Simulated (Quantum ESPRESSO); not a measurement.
**GaP: polytypes and their gaps**

Polytypes differ only in how the bilayers stack. How do gap and energy follow the share h of hexagonal layers?

Calculated with Quantum ESPRESSO 7.5, PBEsol, GBRV 1.5 ultrasoft potentials, cutoff 680 eV, Fermi–Dirac smearing 0.02 eV, k-mesh 10×10×10, no spin polarisation, no spin-orbit coupling in one row; meshes follow the cell at fixed spacing.

The series also meant to hold 0.4 (share of hexagonal layers); those runs didn't finish, missed their thresholds or give no value for this table.

| polytype | h | atoms | space group | in-plane a (Å) | gap (eV) | lowest empty level | energy above the first row (meV a formula unit) |
| --- | --- | --- | --- | --- | --- | --- | --- |
| 3C | 0 | 2 | F-43m | 3.8438 | 1.455 | off Γ, indirect | 0.0 |
| 6H | 0.3333 | 12 | P6_3mc | 3.8391 | 1.408 | off Γ, indirect | 4.1 |
| 4H | 0.5 | 8 | P6_3mc | 3.8370 | 1.401 | off Γ, indirect | 6.7 |
| 9R | 0.6667 | 6 | R3m | 3.8348 | 1.354 | off Γ, indirect | 10.0 |
| 2H | 1 | 4 | P6_3mc | 3.8309 | 1.295 | at Γ | 16.7 |

**Question.** Estimate the gap at h = 0.25, a row left out above.

The gap is fitted as a line in h, over h = 0, 0.3333 and 0.5. Rows of larger h or with the lowest empty level of another kind are set aside; among the rest its place may still shift.

A straight line through the 3 rows: the means are 0.2778 for h and 1.4213 for the gap, Σ(Δx)² = 0.1296 and ΣΔxΔy = −0.01461, so the slope is −0.01461/0.1296 = −0.1127 and the intercept 1.4213 − (−0.1127)(0.2778) = 1.4526.

The line gives 1.424 eV. The run itself gives 1.439 eV, so the estimate misses by 0.015 eV, more than the largest misfit of the fitted rows (0.007 eV).

With the withheld row included, the lowest energy is at h = 0, and all rows lie within 16.7 meV a formula unit; the meshes differ from cell to cell, so differences of a meV or two aren't resolved. Semilocal functionals give gaps that are too small, and the error differs from valley to valley, so the order of close valleys can be wrong too.

Measured cost of this study's runs, whether or not they are used above (Quantum ESPRESSO's pw.x, PBEsol, GaP, cutoff 680.3 eV), all on 8 MPI ranks of Arm Neoverse V1, shared host:

| run | atoms | k-mesh | wall time |
| --- | --- | --- | --- |
| cell relaxation, bands at fixed density and linear response | 2 | 10×10×10 | 72 s |
| cell relaxation and bands at fixed density | 16 | 10×10×2 | 39 min |
| cell relaxation, bands at fixed density and linear response | 12 | 10×10×2 | 67 min |
| cell relaxation, bands at fixed density and linear response | 8 | 10×10×3 | 23 min |
| cell relaxation and bands at fixed density | 6 | 10×10×10 | 52 min |
| cell relaxation, bands at fixed density and linear response | 4 | 10×10×5 | 5.5 min |
